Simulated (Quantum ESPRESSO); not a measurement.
# BaTiO3 (Pm-3m): modes at Γ and the response to a field, part 2 of 5

Which modes does BaTiO3 (Pm-3m) have at the zone centre?

Quantum ESPRESSO 7.5; DFT PBE, scalar-relativistic, plane waves, GBRV ultrasoft pseudopotentials.

So far. Step 2 (A probe with smearing): A gap of 1.8 eV opens on this mesh, so the crystal is taken as an insulator; the start stands at 2.7 GPa. Step 4 (Ground state): The cell stands at -0.12 GPa, close enough for phonons.

## Step 5: Linear response at Γ

At q = 0 one unit cell holds all displacements; symmetry groups them into irreducible representations that are solved one by one. The response to a field gives ε∞ and the Born charges, which polar modes need.

ph.in reads:

```
phonons
 &inputph
    prefix='x',
    outdir='./tmp',
    fildyn='g.dyn',
    tr2_ph=1.0d-18,
    epsil=.true.,
 /
0.000000000000 0.000000000000 0.000000000000
```

Started as:

```sh
OMP_NUM_THREADS=1 mpirun -n 4 ph.x -nk 4 -in ph.in > ph.out
```

The log of the run:

```text
[banners, grids, parts of the stress and lines that vanish by symmetry left out]
[banner, memory and clock lines left out]
Program PHONON v.7.5

     ./tmp/x.save/

     IMPORTANT: XC functional enforced from input :
     Exchange-correlation= PBE
                           (   1   4   3   4   0   0   0)
     Any further DFT definition will be discarded
     Please, verify this is what you really want

     G-vector sticks info

     Check: negative core charge=   -0.000002

     negative rho (up, down):  8.731E-02 0.000E+00
     Reading collected, re-writing distributed wavefunctions in ./tmp/

     Number and degeneracy of irreps per q-point
       N         xq(1)         xq(2)         xq(3)   N irreps
       1   0.000000000   0.000000000   0.000000000       5
        3   3   3   3   3

     Calculation of q =    0.0000000   0.0000000   0.0000000

     phonons

     bravais-lattice index     =            1
     lattice parameter (alat)  =       7.6106  a.u.
     unit-cell volume          =     440.8158 (a.u.)^3
     number of atoms/cell      =            5
     number of atomic types    =            3
     kinetic-energy cut-off    =      55.0000  Ry
     charge density cut-off    =     440.0000  Ry
     convergence threshold     =      1.0E-18
     beta                      =       0.7000
     number of iterations used =            4
     Exchange-correlation= PBE
                           (   1   4   3   4   0   0   0)

     celldm(1)=    7.61060  celldm(2)=    0.00000  celldm(3)=    0.00000
     celldm(4)=    0.00000  celldm(5)=    0.00000  celldm(6)=    0.00000

     crystal axes: (cart. coord. in units of alat)
               a(1) = (  1.0000  0.0000  0.0000 )
               a(2) = (  0.0000  1.0000  0.0000 )
               a(3) = (  0.0000  0.0000  1.0000 )

     reciprocal axes: (cart. coord. in units 2 pi/alat)
               b(1) = (  1.0000  0.0000  0.0000 )
               b(2) = (  0.0000  1.0000  0.0000 )
               b(3) = (  0.0000  0.0000  1.0000 )

     Atoms inside the unit cell:

     Cartesian axes

     site n.  atom      mass           positions (alat units)
        1  Ba    137.3270   tau(    1) = (    0.50000    0.50000    0.50000  )
        2  Ti     47.8670   tau(    2) = (    0.00000    0.00000    0.00000  )
        3  O      15.9990   tau(    3) = (    0.50000    0.00000    0.00000  )
        4  O      15.9990   tau(    4) = (    0.00000    0.50000    0.00000  )
        5  O      15.9990   tau(    5) = (    0.00000    0.00000    0.50000  )

     Computing dynamical matrix for
                    q = (   0.0000000   0.0000000   0.0000000 )

     49 Sym.Ops. (with q -> -q+G )

     G cutoff =  645.5517  (  68699 G-vectors)     FFT grid: ( 54, 54, 54)
     G cutoff =  322.7758  (  24207 G-vectors)  smooth grid: ( 36, 36, 36)
     number of k points=    35
                       cart. coord. in units 2pi/alat
        k(    1) = (   0.0000000   0.0000000   0.0000000), wk =   0.0039062
        k(    2) = (   0.0000000   0.0000000   0.1250000), wk =   0.0234375
        k(    3) = (   0.0000000   0.0000000   0.2500000), wk =   0.0234375
        [... further k-points left out ...]

     PseudoPot. # 1 for Ba read from file:
     ./pseudo/Ba.upf
     Pseudo is Ultrasoft + core correction, Zval = 10.0

     PseudoPot. # 2 for Ti read from file:
     ./pseudo/Ti.upf
     Pseudo is Ultrasoft + core correction, Zval = 12.0

     PseudoPot. # 3 for O  read from file:
     ./pseudo/O.upf
     Pseudo is Ultrasoft + core correction, Zval =  6.0

     Mode symmetry, O_h (m-3m)  point group:

     Electric field:
     Dielectric constant
     Born effective charges as d Force / d E

     Atomic displacements:
     There are    5 irreducible representations

     Representation     1      3 modes -  To be done

     Representation     2      3 modes -  To be done

     Representation     3      3 modes -  To be done

     Representation     4      3 modes -  To be done

     Representation     5      3 modes -  To be done

     Alpha used in Ewald sum =   2.8000

     negative rho (up, down):  8.731E-02 0.000E+00

     Electric Fields Calculation

      iter #   1   av.it.:   7.6
      thresh= 1.000E-02 alpha_mix =  0.700 |ddv_scf|^2 =  2.493E-08

      [... iterations left out ...]
      iter #   9   av.it.:  14.2
      thresh= 2.407E-10 alpha_mix =  0.700 |ddv_scf|^2 =  6.205E-20

     End of electric fields calculation

          Dielectric constant in cartesian axis

          (       6.733982287       0.000000000       0.000000000 )
          (       0.000000000       6.733982287       0.000000000 )
          (       0.000000000       0.000000000       6.733982287 )

          Effective charges (d Force / dE) in cartesian axis without acoustic sum rule applied (asr)

           atom    1  Ba    Mean Z*:        2.76143
      Ex  (        2.76143        0.00000        0.00000 )
      Ey  (        0.00000        2.76143        0.00000 )
      Ez  (        0.00000        0.00000        2.76143 )
           atom    2  Ti    Mean Z*:        7.40908
      Ex  (        7.40908        0.00000        0.00000 )
      Ey  (        0.00000        7.40908        0.00000 )
      Ez  (        0.00000        0.00000        7.40908 )
           atom    3  O     Mean Z*:       -3.38988
      Ex  (       -5.88868        0.00000        0.00000 )
      Ey  (        0.00000       -2.14049        0.00000 )
      Ez  (        0.00000        0.00000       -2.14049 )
           atom    4  O     Mean Z*:       -3.38988
      Ex  (       -2.14049        0.00000        0.00000 )
      Ey  (        0.00000       -5.88868        0.00000 )
      Ez  (        0.00000        0.00000       -2.14049 )
           atom    5  O     Mean Z*:       -3.38988
      Ex  (       -2.14049        0.00000        0.00000 )
      Ey  (        0.00000       -2.14049        0.00000 )
      Ez  (        0.00000        0.00000       -5.88868 )

          Effective charges Sum: Mean:        0.00086
              0.00086        0.00000        0.00000
              0.00000        0.00086        0.00000
              0.00000        0.00000        0.00086

          Effective charges (d Force / dE) in cartesian axis with asr applied:
           atom    1  Ba    Mean Z*:        2.76126
      E*x (        2.76126        0.00000        0.00000 )
      E*y (        0.00000        2.76126        0.00000 )
      E*z (        0.00000        0.00000        2.76126 )
           atom    2  Ti    Mean Z*:        7.40891
      E*x (        7.40891        0.00000        0.00000 )
      E*y (        0.00000        7.40891        0.00000 )
      E*z (        0.00000        0.00000        7.40891 )
           atom    3  O     Mean Z*:       -3.39006
      E*x (       -5.88885        0.00000        0.00000 )
      E*y (        0.00000       -2.14066        0.00000 )
      E*z (        0.00000        0.00000       -2.14066 )
           atom    4  O     Mean Z*:       -3.39006
      E*x (       -2.14066        0.00000        0.00000 )
      E*y (        0.00000       -5.88885        0.00000 )
      E*z (        0.00000        0.00000       -2.14066 )
           atom    5  O     Mean Z*:       -3.39006
      E*x (       -2.14066        0.00000        0.00000 )
      E*y (        0.00000       -2.14066        0.00000 )
      E*z (        0.00000        0.00000       -5.88885 )

     Representation #   1 modes #   1   2   3

     Self-consistent Calculation

      iter #   1   av.it.:   7.3
      thresh= 1.000E-02 alpha_mix =  0.700 |ddv_scf|^2 =  3.237E-07

      [... iterations left out ...]
      iter #   8   av.it.:  15.1
      thresh= 9.657E-10 alpha_mix =  0.700 |ddv_scf|^2 =  8.557E-19

     End of self-consistent calculation

     Convergence has been achieved

     Representation #   2 modes #   4   5   6

     Self-consistent Calculation

      iter #   1   av.it.:   7.8
      thresh= 1.000E-02 alpha_mix =  0.700 |ddv_scf|^2 =  9.606E-07

      [... iterations left out ...]
      iter #   9   av.it.:  13.9
      thresh= 4.205E-10 alpha_mix =  0.700 |ddv_scf|^2 =  2.050E-19

     End of self-consistent calculation

     Convergence has been achieved

     Representation #   3 modes #   7   8   9

     Self-consistent Calculation

      iter #   1   av.it.:   6.1
      thresh= 1.000E-02 alpha_mix =  0.700 |ddv_scf|^2 =  1.426E-07

      [... iterations left out ...]
      iter #   9   av.it.:  14.0
      thresh= 1.714E-10 alpha_mix =  0.700 |ddv_scf|^2 =  1.028E-19

     End of self-consistent calculation

     Convergence has been achieved

     Representation #   4 modes #  10  11  12

     Self-consistent Calculation

      iter #   1   av.it.:   7.2
      thresh= 1.000E-02 alpha_mix =  0.700 |ddv_scf|^2 =  3.580E-07

      [... iterations left out ...]
      iter #   9   av.it.:  14.1
      thresh= 1.152E-10 alpha_mix =  0.700 |ddv_scf|^2 =  4.965E-20

     End of self-consistent calculation

     Convergence has been achieved

     Representation #   5 modes #  13  14  15

     Self-consistent Calculation

      iter #   1   av.it.:   7.2
      thresh= 1.000E-02 alpha_mix =  0.700 |ddv_scf|^2 =  1.317E-07

      [... iterations left out ...]
      iter #   7   av.it.:  14.1
      thresh= 2.158E-10 alpha_mix =  0.700 |ddv_scf|^2 =  1.539E-20

     End of self-consistent calculation

     Convergence has been achieved

     Number of q in the star =    1
     List of q in the star:
          1   0.000000000   0.000000000   0.000000000

          Dielectric constant in cartesian axis

          (       6.733982287       0.000000000       0.000000000 )
          (       0.000000000       6.733982287       0.000000000 )
          (       0.000000000       0.000000000       6.733982287 )

          Effective charges (d Force / dE) in cartesian axis without acoustic sum rule applied (asr)

           atom    1  Ba    Mean Z*:        2.76143
      Ex  (        2.76143        0.00000        0.00000 )
      Ey  (        0.00000        2.76143        0.00000 )
      Ez  (        0.00000        0.00000        2.76143 )
           atom    2  Ti    Mean Z*:        7.40908
      Ex  (        7.40908        0.00000        0.00000 )
      Ey  (        0.00000        7.40908        0.00000 )
      Ez  (        0.00000        0.00000        7.40908 )
           atom    3  O     Mean Z*:       -3.38988
      Ex  (       -5.88868        0.00000        0.00000 )
      Ey  (        0.00000       -2.14049        0.00000 )
      Ez  (        0.00000        0.00000       -2.14049 )
           atom    4  O     Mean Z*:       -3.38988
      Ex  (       -2.14049        0.00000        0.00000 )
      Ey  (        0.00000       -5.88868        0.00000 )
      Ez  (        0.00000        0.00000       -2.14049 )
           atom    5  O     Mean Z*:       -3.38988
      Ex  (       -2.14049        0.00000        0.00000 )
      Ey  (        0.00000       -2.14049        0.00000 )
      Ez  (        0.00000        0.00000       -5.88868 )

          Effective charges Sum: Mean:        0.00086
              0.00086        0.00000        0.00000
              0.00000        0.00086        0.00000
              0.00000        0.00000        0.00086

          Effective charges (d Force / dE) in cartesian axis with asr applied:
           atom    1  Ba    Mean Z*:        2.76126
      E*x (        2.76126        0.00000        0.00000 )
      E*y (        0.00000        2.76126        0.00000 )
      E*z (        0.00000        0.00000        2.76126 )
           atom    2  Ti    Mean Z*:        7.40891
      E*x (        7.40891        0.00000        0.00000 )
      E*y (        0.00000        7.40891        0.00000 )
      E*z (        0.00000        0.00000        7.40891 )
           atom    3  O     Mean Z*:       -3.39006
      E*x (       -5.88885        0.00000        0.00000 )
      E*y (        0.00000       -2.14066        0.00000 )
      E*z (        0.00000        0.00000       -2.14066 )
           atom    4  O     Mean Z*:       -3.39006
      E*x (       -2.14066        0.00000        0.00000 )
      E*y (        0.00000       -5.88885        0.00000 )
      E*z (        0.00000        0.00000       -2.14066 )
           atom    5  O     Mean Z*:       -3.39006
      E*x (       -2.14066        0.00000        0.00000 )
      E*y (        0.00000       -2.14066        0.00000 )
      E*z (        0.00000        0.00000       -5.88885 )

     Diagonalizing the dynamical matrix

     q = (    0.000000000   0.000000000   0.000000000 )

 **************************************************************************
     freq (    1) =      -7.449058 [THz] =    -248.473845 [cm-1]
     freq (    2) =      -7.449058 [THz] =    -248.473845 [cm-1]
     freq (    3) =      -7.449058 [THz] =    -248.473845 [cm-1]
     freq (    4) =       0.119342 [THz] =       3.980822 [cm-1]
     freq (    5) =       0.119342 [THz] =       3.980822 [cm-1]
     freq (    6) =       0.119342 [THz] =       3.980822 [cm-1]
     freq (    7) =       5.028095 [THz] =     167.719207 [cm-1]
     freq (    8) =       5.028095 [THz] =     167.719207 [cm-1]
     freq (    9) =       5.028095 [THz] =     167.719207 [cm-1]
     freq (   10) =       8.524821 [THz] =     284.357414 [cm-1]
     freq (   11) =       8.524821 [THz] =     284.357414 [cm-1]
     freq (   12) =       8.524821 [THz] =     284.357414 [cm-1]
     freq (   13) =      13.572536 [THz] =     452.731064 [cm-1]
     freq (   14) =      13.572536 [THz] =     452.731064 [cm-1]
     freq (   15) =      13.572536 [THz] =     452.731064 [cm-1]
 **************************************************************************

     Mode symmetry, O_h (m-3m)  point group:

     freq (   1-   3) =       -248.5  [cm-1]   --> T_1u G_15  G_4- I
     freq (   4-   6) =          4.0  [cm-1]   --> T_1u G_15  G_4- I
     freq (   7-   9) =        167.7  [cm-1]   --> T_1u G_15  G_4- I
     freq (  10-  12) =        284.4  [cm-1]   --> T_2u G_25  G_5-
     freq (  13-  15) =        452.7  [cm-1]   --> T_1u G_15  G_4- I
```

Run time: 15 min. Hardware: 4 MPI ranks of Arm Neoverse V1, shared host.

This step gave:

```
miss of the charge sum rule                                       : 8.50e-4 e
largest acoustic frequency at the zone centre before the sum rule : 3.98 cm⁻¹
highest optical zone-centre mode (no LO-TO term)                  : 452.7 cm⁻¹
lowest optical zone-centre mode                                   : -248.5 cm⁻¹
mean high-frequency dielectric constant                           : 6.734
largest Born charge in size (third of the trace)                  : 7.409 e
```

Born charge (rows field, columns displacement), before the sum rule (e), principal values of the symmetric part by kind of site:

| atom | atoms with these values | low | middle | high | mean |
| --- | --- | --- | --- | --- | --- |
| Ba1 | 1 | 2.76 | 2.76 | 2.76 | 2.76 |
| Ti2 | 1 | 7.41 | 7.41 | 7.41 | 7.41 |
| O3 | 3 | -5.89 | -2.14 | -2.14 | -3.39 |

In full for Ba1:

```
2.76 0.00 0.00
0.00 2.76 0.00
0.00 0.00 2.76
```

High-frequency dielectric tensor:

```
6.73 0.00 0.00
0.00 6.73 0.00
0.00 0.00 6.73
```

The acoustic modes at Γ come out as far as 4.0 cm⁻¹ from zero, where they should vanish, a small numerical error; the Born charges miss their sum rule by 8.5e-4 e, which is good. The lowest optical mode is imaginary, 248i cm⁻¹, an instability at this level and on this k mesh.

## Step 6: Modes with the sum rule

A rigid shift of the crystal must cost nothing, but grids and finite bases break this; the acoustic sum rule is imposed before the matrix is diagonalised again. With Born charges the intensities follow; a static dielectric tensor has no meaning with imaginary modes.

dynmat.in reads:

```
 &input
    fildyn='g.dyn',
    asr='simple',
    fileig='dynmat.eig',
    lperm=.true.,
 /
```

Started as:

```sh
dynmat.x -in dynmat.in > dynmat.out
```

The log of the run:

```text
[banner, memory and clock lines left out]
Program DYNMAT v.7.5

     Reading Dynamical Matrix from file g.dyn
     ...Force constants read
     ...epsilon and Z* read
     A direction for q was not specified:TO-LO splitting will be absent

     Polarizability (A^3 units)
     multiply by 0.343486 for Clausius-Mossotti correction
        29.806227    0.000000    0.000000
         0.000000   29.806227    0.000000
         0.000000    0.000000   29.806227

     IR activities are in (D/A)^2/amu units

# mode   [cm-1]    [THz]      IR
    1   -248.61   -7.4531   87.3575
    2   -248.61   -7.4531   87.3575
    3   -248.61   -7.4531   87.3575
    4     -0.00   -0.0000    0.0000
    5     -0.00   -0.0000    0.0000
    6      0.00    0.0000    0.0000
    7    167.66    5.0262    2.7121
    8    167.66    5.0262    2.7121
    9    167.66    5.0262    2.7121
   10    284.32    8.5236    0.0000
   11    284.32    8.5236    0.0000
   12    284.32    8.5236    0.0000
   13    452.65   13.5701    0.8921
   14    452.65   13.5701    0.8921
   15    452.65   13.5701    0.8921

Electronic dielectric permittivity tensor (relative, adimensional)
         6.733982    0.000000    0.000000
         0.000000    6.733982    0.000000
         0.000000    0.000000    6.733982

 ... with zone-center polar mode contributions
        10.026430   -0.000000    0.000000
        -0.000000   10.026430   -0.000000
         0.000000   -0.000000   10.026430

[end of the log left out, with the tail of the file of modes that dynmat.x writes under the same name]
```

Elapsed: 0.45 s, on 1 thread.

This step gave:

- highest optical zone-centre mode (no LO-TO term): 452.6 cm⁻¹
- lowest optical zone-centre mode: -248.6 cm⁻¹

Unit eigenvectors of the mass-weighted matrix after the sum rule; no LO-TO term. The modes at Γ (shares of kinetic energy by element, %) (negative means imaginary):

```csv
mode,frequency (cm⁻¹),Ba %,Ti %,O %
1,-248.6,0,45,55
2,-248.6,0,45,55
3,-248.6,0,45,55
4,0.0,59,21,21
5,0.0,59,21,21
6,0.0,59,21,21
7,167.7,41,30,29
8,167.7,41,30,29
9,167.7,41,30,29
10,284.3,0,0,100
11,284.3,0,0,100
12,284.3,0,0,100
13,452.6,0,5,95
14,452.6,0,5,95
15,452.6,0,5,95
```

Displacements in mode 1 (-248.6 cm⁻¹), the largest set to 1:
```
Ba1  0.00  0.00  0.00
Ti2 -0.01 -0.01  0.61
O3   0.01  0.01 -0.42
O4   0.00  0.01 -0.42
O5   0.00  0.01 -1.00
```

Displacements in mode 7 (167.7 cm⁻¹), the largest set to 1:
```
Ba1 -0.01  0.05  0.68
Ti2  0.01 -0.08 -0.97
O3   0.01 -0.08 -1.00
O4   0.01 -0.07 -1.00
O5   0.01 -0.08 -0.90
```

Degenerate modes summed, no LO-TO term; imaginary modes left out. Infrared lines, with heights relative to the strongest:

```
position (cm⁻¹)  lines merged  IR intensity, relative
            168             3                     100
            284             3                     0.0
            453             3                      33
```

The rule moves no optical mode by more than 0.2 cm⁻¹.

(Part 2 of 5 ends here.)

[Host names and launcher messages were left out of these logs when they were recorded.]

[Logs are printed without paths, hosts, clocks, repeated set-up lines and the standing remarks that a program may print on its own settings, such as how far it seeks lower states.]

[Hosts, paths, dates, database ids (printed as entryN), source tags and the programs' standing remarks are cut or masked in the printed files.]
